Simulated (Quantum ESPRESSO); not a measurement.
# Band extrema and thermoelectric coefficients of Al3GaAs4 (ordered alloy, x = 0.25, cubic ordering, run in its primitive cell, cell built by hand), part 2 of 6

How do electrons and holes move in Al3GaAs4 (ordered alloy, x = 0.25, cubic ordering, run in its primitive cell, cell built by hand)? Find the band edges, their curvature and the transport coefficients against doping.

Quantum ESPRESSO 7.5; DFT PBEsol, scalar-relativistic, plane waves, GBRV ultrasoft pseudopotentials.

So far, gap on the ground-state mesh (eV): step 2 (a first look on a coarse mesh) 1.08.

The structure was built from a prototype and need not be the compound's stable phase.

## (3) Relaxing the structure

Gaps and masses hang on the geometry, which is therefore relaxed at this level first.

Input file relax.in:

```
 &control
    calculation='vc-relax',
    prefix='x',
    outdir='./tmp',
    pseudo_dir='./pseudo',
    tprnfor=.true.,
    tstress=.true.,
    forc_conv_thr=2.0d-05,
    etot_conv_thr=1.0d-07,
    nstep=40,
 /
 &system
    ibrav=0,
    nat=8,
    ntyp=3,
    ecutwfc=45.0,
    ecutrho=270.0,
    occupations='fixed',
    nbnd=26,
 /
 &electrons
    conv_thr=1.0d-11,
    mixing_beta=0.7,
    electron_maxstep=100,
 /
 &ions
 /
 &cell
    press_conv_thr=0.1,
 /
ATOMIC_SPECIES
 Ga     69.7230  Ga.upf
 Al     26.9815  Al.upf
 As     74.9216  As.upf
CELL_PARAMETERS angstrom
     5.659000000    0.000000000    0.000000000
     0.000000000    5.659000000    0.000000000
     0.000000000    0.000000000    5.659000000
ATOMIC_POSITIONS crystal
 Ga     0.000000000   0.000000000   0.000000000
 Al     0.000000000   0.500000000   0.500000000
 Al     0.500000000   0.000000000   0.500000000
 Al     0.500000000   0.500000000   0.000000000
 As     0.250000000   0.250000000   0.250000000
 As     0.250000000   0.750000000   0.750000000
 As     0.750000000   0.250000000   0.750000000
 As     0.750000000   0.750000000   0.250000000
K_POINTS automatic
 4 4 4 0 0 0
```

Launch:

```console
OMP_NUM_THREADS=1 mpirun -n 4 pw.x -nk 4 -in relax.in > relax.out
```

Log:

```text
[banner, memory and clock lines left out]
Program PWSCF v.7.5

     Message from routine setup:
     using ibrav=0 with symmetry is DISCOURAGED, use correct ibrav instead

     G-vector sticks info

     bravais-lattice index     =            0
     lattice parameter (alat)  =      10.6940  a.u.
     unit-cell volume          =    1222.9697 (a.u.)^3
     number of atoms/cell      =            8
     number of atomic types    =            3
     number of electrons       =        48.00
     number of Kohn-Sham states=           26
     kinetic-energy cutoff     =      45.0000  Ry
     charge density cutoff     =     270.0000  Ry
     scf convergence threshold =      1.0E-11
     mixing beta               =       0.7000
     number of iterations used =            8  plain     mixing
     energy convergence thresh.=      1.0E-07
     force convergence thresh. =      2.0E-05
     press convergence thresh. =      1.0E-01
     Exchange-correlation= SLA  PW   PSX  PSC
                           (   1   4  10   8   0   0   0)
     nstep                     =           40

     celldm(1)=  10.693960  celldm(2)=   0.000000  celldm(3)=   0.000000
     celldm(4)=   0.000000  celldm(5)=   0.000000  celldm(6)=   0.000000

     crystal axes: (cart. coord. in units of alat)
               a(1) = (   1.000000   0.000000   0.000000 )
               a(2) = (   0.000000   1.000000   0.000000 )
               a(3) = (   0.000000   0.000000   1.000000 )

     reciprocal axes: (cart. coord. in units 2 pi/alat)
               b(1) = (  1.000000  0.000000  0.000000 )
               b(2) = (  0.000000  1.000000  0.000000 )
               b(3) = (  0.000000  0.000000  1.000000 )

     PseudoPot. # 1 for Ga read from file:
     ./pseudo/Ga.upf
     Pseudo is Ultrasoft + core correction, Zval = 19.0
     Using radial grid of  871 points,  6 beta functions with:
                l(1) =   0
                l(2) =   0
                l(3) =   1
                l(4) =   1
                l(5) =   2
                l(6) =   2
     Q(r) pseudized with  8 coefficients,  rinner =    1.250   1.250   1.250
                                                       1.250   1.250

     PseudoPot. # 2 for Al read from file:
     ./pseudo/Al.upf
     Pseudo is Ultrasoft + core correction, Zval =  3.0
     Using radial grid of  893 points,  3 beta functions with:
                l(1) =   0
                l(2) =   1
                l(3) =   2
     Q(r) pseudized with  8 coefficients,  rinner =    0.900   0.900   0.900
                                                       0.900   0.900

     PseudoPot. # 3 for As read from file:
     ./pseudo/As.upf
     Pseudo is Ultrasoft + core correction, Zval =  5.0
     Using radial grid of  875 points,  6 beta functions with:
                l(1) =   0
                l(2) =   0
                l(3) =   1
                l(4) =   1
                l(5) =   2
                l(6) =   2
     Q(r) pseudized with  8 coefficients,  rinner =    1.300   1.300   1.300
                                                       1.300   1.300

     atomic species   valence    mass     pseudopotential
     Ga               19.00    69.72300     Ga( 1.00)
     Al                3.00    26.98150     Al( 1.00)
     As                5.00    74.92160     As( 1.00)

     24 Sym. Ops. (no inversion) found

   Cartesian axes

     site n.     atom                  positions (alat units)
         1        Ga     tau(   1) = (   0.0000000   0.0000000   0.0000000  )
         2        Al     tau(   2) = (   0.0000000   0.5000000   0.5000000  )
         3        Al     tau(   3) = (   0.5000000   0.0000000   0.5000000  )
         4        Al     tau(   4) = (   0.5000000   0.5000000   0.0000000  )
         5        As     tau(   5) = (   0.2500000   0.2500000   0.2500000  )
         6        As     tau(   6) = (   0.2500000   0.7500000   0.7500000  )
         7        As     tau(   7) = (   0.7500000   0.2500000   0.7500000  )
         8        As     tau(   8) = (   0.7500000   0.7500000   0.2500000  )

     number of k points=    10
                       cart. coord. in units 2pi/alat
        k(    1) = (   0.0000000   0.0000000   0.0000000), wk =   0.0312500
        k(    2) = (   0.0000000   0.0000000   0.2500000), wk =   0.1875000
        k(    3) = (   0.0000000   0.0000000  -0.5000000), wk =   0.0937500
        k(    4) = (   0.0000000   0.2500000   0.2500000), wk =   0.3750000
        k(    5) = (   0.0000000   0.2500000  -0.5000000), wk =   0.3750000
        k(    6) = (   0.0000000  -0.5000000  -0.5000000), wk =   0.0937500
        k(    7) = (   0.2500000   0.2500000   0.2500000), wk =   0.2500000
        k(    8) = (   0.2500000   0.2500000  -0.5000000), wk =   0.3750000
        k(    9) = (   0.2500000  -0.5000000  -0.5000000), wk =   0.1875000
        k(   10) = (  -0.5000000  -0.5000000  -0.5000000), wk =   0.0312500

     Dense  grid:    91911 G-vectors     FFT dimensions: (  60,  60,  60)

     Smooth grid:    49941 G-vectors     FFT dimensions: (  45,  45,  45)

     Initial potential from superposition of free atoms

     starting charge      46.9920, renormalised to      48.0000
     Starting wfcs are   40 randomized atomic wfcs

     per-process dynamical memory:    81.5 Mb

     Self-consistent Calculation

     iteration #  1     ecut=    45.00 Ry     beta= 0.70
     Davidson diagonalization with overlap
     ethr =  1.00E-02,  avg # of iterations =  2.3

     total energy              =    -594.63769991 Ry
     estimated scf accuracy    <       1.08089067 Ry

     iteration #  2     ecut=    45.00 Ry     beta= 0.70
     Davidson diagonalization with overlap
     ethr =  2.25E-03,  avg # of iterations =  3.0

     total energy              =    -594.99679131 Ry
     estimated scf accuracy    <       0.73423405 Ry

     iteration #  3     ecut=    45.00 Ry     beta= 0.70
     Davidson diagonalization with overlap
     ethr =  1.53E-03,  avg # of iterations =  2.0

     total energy              =    -595.14516062 Ry
     estimated scf accuracy    <       0.01842582 Ry

     iteration #  4     ecut=    45.00 Ry     beta= 0.70
     Davidson diagonalization with overlap
     ethr =  3.84E-05,  avg # of iterations =  7.3

     total energy              =    -595.14978026 Ry
     estimated scf accuracy    <       0.00116618 Ry

     iteration #  5     ecut=    45.00 Ry     beta= 0.70
     Davidson diagonalization with overlap
     ethr =  2.43E-06,  avg # of iterations =  6.3

     total energy              =    -595.14995802 Ry
     estimated scf accuracy    <       0.00027654 Ry

     iteration #  6     ecut=    45.00 Ry     beta= 0.70
[...]
Using radial grid of  875 points,  6 beta functions with:
                l(1) =   0
                l(2) =   0
                l(3) =   1
                l(4) =   1
                l(5) =   2
                l(6) =   2
     Q(r) pseudized with  8 coefficients,  rinner =    1.300   1.300   1.300
[...]
atomic species   valence    mass     pseudopotential
     Ga               19.00    69.72300     Ga( 1.00)
     Al                3.00    26.98150     Al( 1.00)
     As                5.00    74.92160     As( 1.00)

     24 Sym. Ops. (no inversion) found

   Cartesian axes

     site n.     atom                  positions (alat units)
         1        Ga     tau(   1) = (   0.0000000   0.0000000   0.0000000  )
         2        Al     tau(   2) = (   0.0000000   0.5013505   0.5013505  )
         3        Al     tau(   3) = (   0.5013505   0.0000000   0.5013505  )
         4        Al     tau(   4) = (   0.5013505   0.5013505   0.0000000  )
         5        As     tau(   5) = (   0.2509336   0.2509336   0.2509336  )
         6        As     tau(   6) = (   0.2509336   0.7517675   0.7517675  )
         7        As     tau(   7) = (   0.7517675   0.2509336   0.7517675  )
         8        As     tau(   8) = (   0.7517675   0.7517675   0.2509336  )

     number of k points=    10
                       cart. coord. in units 2pi/alat
        k(    1) = (   0.0000000   0.0000000   0.0000000), wk =   0.0312500
        k(    2) = (   0.0000000   0.0000000   0.2493266), wk =   0.1875000
        k(    3) = (   0.0000000   0.0000000  -0.4986531), wk =   0.0937500
        k(    4) = (   0.0000000   0.2493266   0.2493266), wk =   0.3750000
        k(    5) = (   0.0000000   0.2493266  -0.4986531), wk =   0.3750000
        k(    6) = (   0.0000000  -0.4986531  -0.4986531), wk =   0.0937500
        k(    7) = (   0.2493266   0.2493266   0.2493266), wk =   0.2500000
        k(    8) = (   0.2493266   0.2493266  -0.4986531), wk =   0.3750000
        k(    9) = (   0.2493266  -0.4986531  -0.4986531), wk =   0.1875000
        k(   10) = (  -0.4986531  -0.4986531  -0.4986531), wk =   0.0312500

     Dense  grid:    92349 G-vectors     FFT dimensions: (  60,  60,  60)

     Smooth grid:    50301 G-vectors     FFT dimensions: (  45,  45,  45)

     Initial potential from superposition of free atoms

     starting charge      46.9920, renormalised to      48.0000
     Starting wfcs are   40 randomized atomic wfcs

     per-process dynamical memory:    97.6 Mb

     Self-consistent Calculation

[...]
c_bands:  1 eigenvalues not converged
[...]
total energy              =    -595.15024704 Ry
[...]
iteration #  7     ecut=    45.00 Ry     beta= 0.70
     Davidson diagonalization with overlap
     ethr =  1.01E-07,  avg # of iterations =  3.9

     total energy              =    -595.15026647 Ry
     estimated scf accuracy    <       0.00000193 Ry

     iteration #  8     ecut=    45.00 Ry     beta= 0.70
     Davidson diagonalization with overlap
     ethr =  4.02E-09,  avg # of iterations =  5.5

     total energy              =    -595.15026695 Ry
     estimated scf accuracy    <       0.00000218 Ry

     iteration #  9     ecut=    45.00 Ry     beta= 0.70
     Davidson diagonalization with overlap
     ethr =  4.02E-09,  avg # of iterations =  2.3

     total energy              =    -595.15026739 Ry
     estimated scf accuracy    <       0.00000003 Ry

     iteration # 10     ecut=    45.00 Ry     beta= 0.70
     Davidson diagonalization with overlap
     ethr =  5.60E-11,  avg # of iterations =  6.5

     total energy              =    -595.15026743 Ry
     estimated scf accuracy    <          2.4E-09 Ry

     iteration # 11     ecut=    45.00 Ry     beta= 0.70
     Davidson diagonalization with overlap
     ethr =  4.92E-12,  avg # of iterations =  4.0

     total energy              =    -595.15026743 Ry
     estimated scf accuracy    <          1.6E-10 Ry

     iteration # 12     ecut=    45.00 Ry     beta= 0.70
     Davidson diagonalization with overlap
     ethr =  3.26E-13,  avg # of iterations =  5.6

     total energy              =    -595.15026743 Ry
     estimated scf accuracy    <          4.2E-11 Ry

     iteration # 13     ecut=    45.00 Ry     beta= 0.70
     Davidson diagonalization with overlap
     ethr =  1.00E-13,  avg # of iterations =  2.6

     total energy              =    -595.15026743 Ry
     estimated scf accuracy    <          4.4E-12 Ry

     iteration # 14     ecut=    45.00 Ry     beta= 0.70
     Davidson diagonalization with overlap
     ethr =  1.00E-13,  avg # of iterations =  1.0

     End of self-consistent calculation

          k = 0.0000 0.0000 0.0000 (  6355 PWs)   bands (ev):

[...]
k = 0.0000 0.0000 0.2493 (  6283 PWs)   bands (ev):

[...]
k = 0.0000 0.0000-0.4987 (  6302 PWs)   bands (ev):

[...]
7.5148   7.7215

          k = 0.0000 0.2493 0.2493 (  6274 PWs)   bands (ev):

[...]
7.3086   7.9247

          k = 0.0000 0.2493-0.4987 (  6284 PWs)   bands (ev):

[...]
8.3986   8.7819

          k = 0.0000-0.4987-0.4987 (  6256 PWs)   bands (ev):

[...]
8.1082   8.5059

          k = 0.2493 0.2493 0.2493 (  6274 PWs)   bands (ev):

[...]
7.2586   7.6792

          k = 0.2493 0.2493-0.4987 (  6290 PWs)   bands (ev):

[...]
-5.7511  -5.6005  -5.0236  -4.9708  -0.5865  -0.0909   0.5512   0.7371
     2.4095   2.4985   3.6311   3.6439   3.8373   3.8836   4.0630   4.1408
     7.7745   8.2076

          k = 0.2493-0.4987-0.4987 (  6260 PWs)   bands (ev):

   -88.5545 -88.5544 -88.5544  -9.1674  -9.1665  -9.1665  -9.0855  -9.0850
    -5.4924  -5.2765  -5.2765  -5.2764  -0.6340  -0.0086   0.0047   0.0047
     3.2343   3.3378   3.3378   3.3531   4.3011   4.3671   4.3671   4.3672
     7.4576   8.1533

          k =-0.4987-0.4987-0.4987 (  6272 PWs)   bands (ev):

   -88.5545 -88.5545 -88.5545  -9.1675  -9.1675  -9.1675  -9.0850  -9.0850
    -5.4472  -5.2299  -5.2299  -5.2299  -1.0123  -0.4048  -0.4048  -0.4048
     4.3471   4.3471   4.3471   4.3893   4.3893   4.4303   4.4303   4.4303
     6.3291   7.2819

     highest occupied, lowest unoccupied level (ev):     5.2798    6.3291

!    total energy              =    -595.15026743 Ry
     estimated scf accuracy    <          1.3E-13 Ry

     The total energy is the sum of the following terms:
     one-electron contribution =    -477.75202239 Ry
     hartree contribution      =     256.52745742 Ry
     xc contribution           =    -185.93991251 Ry
     ewald contribution        =    -187.98578994 Ry

     convergence has been achieved in  14 iterations

     Forces acting on atoms (cartesian axes, Ry/au):

     atom    1 type  1   force =     0.00000000    0.00000000    0.00000000
     atom    2 type  2   force =     0.00000000    0.00000000    0.00000000
     atom    3 type  2   force =     0.00000000    0.00000000    0.00000000
     atom    4 type  2   force =     0.00000000    0.00000000    0.00000000
     atom    5 type  3   force =    -0.00000044   -0.00000044   -0.00000044
     atom    6 type  3   force =    -0.00000044    0.00000044    0.00000044
     atom    7 type  3   force =     0.00000044   -0.00000044    0.00000044
     atom    8 type  3   force =     0.00000044    0.00000044   -0.00000044

     Total force =     0.000002     Total SCF correction =     0.000000
     SCF correction compared to forces is large: reduce conv_thr to get better values

     Computing stress (Cartesian axis) and pressure

          total   stress  (Ry/bohr**3)                   (kbar)     P=        0.02
   0.00000013   0.00000000   0.00000000            0.02        0.00        0.00
   0.00000000   0.00000013   0.00000000            0.00        0.02        0.00
   0.00000000   0.00000000   0.00000013            0.00        0.00        0.02

     XML data file, charge density, pseudopotentials, collected wavefunctions
```

Elapsed: 2.2 min, on 4 MPI ranks of Arm Neoverse V1, shared host; peak memory 0.2 GiB; 8.9 min of CPU time.

Step by step:

```csv
step,energy less that of the first step (eV),largest force (eV/Å),volume (Å³)
1,0.0000,0.0295,181.23
2,-0.0017,0.0224,181.78
3,-0.0027,0.0129,182.38
4,-0.0029,0.0059,182.71
5,-0.0029,0.0043,182.71
6,-0.0029,0.0025,182.70
7,-0.0029,0.0000,182.70
8,-0.0038,0.0000,182.70
```

```csv
"conventional cell, symmetrised",before,after,change
a (Å),5.659,5.674,+0.3 %
b (Å),5.659,5.674,+0.3 %
c (Å),5.659,5.674,+0.3 %
volume (Å³/atom),22.65,22.84,+0.8 %
```

Numbers from this step:

| Item | Value |
| --- | --- |
| free energy | -8097.4319 eV |
| energy per atom | -1012.1790 eV |
| volume per atom | 22.84 Å³ |
| pressure | 0.002 GPa |
| gap on the ground-state mesh | 1.049 eV |

The relaxation ends with a largest force of 2.0e-5 eV/Å.

(Continued in part 3 of 6.)

[Launcher and loader lines and one remark on files are left out of these logs.]

[Logs are printed without paths, hosts, clocks, repeated set-up lines and the standing remarks that a program may print on its own settings, such as how far it seeks lower states.]

[Hosts, paths, dates, database ids (printed as entryN), source tags and the programs' standing remarks are cut or masked in the printed files.]
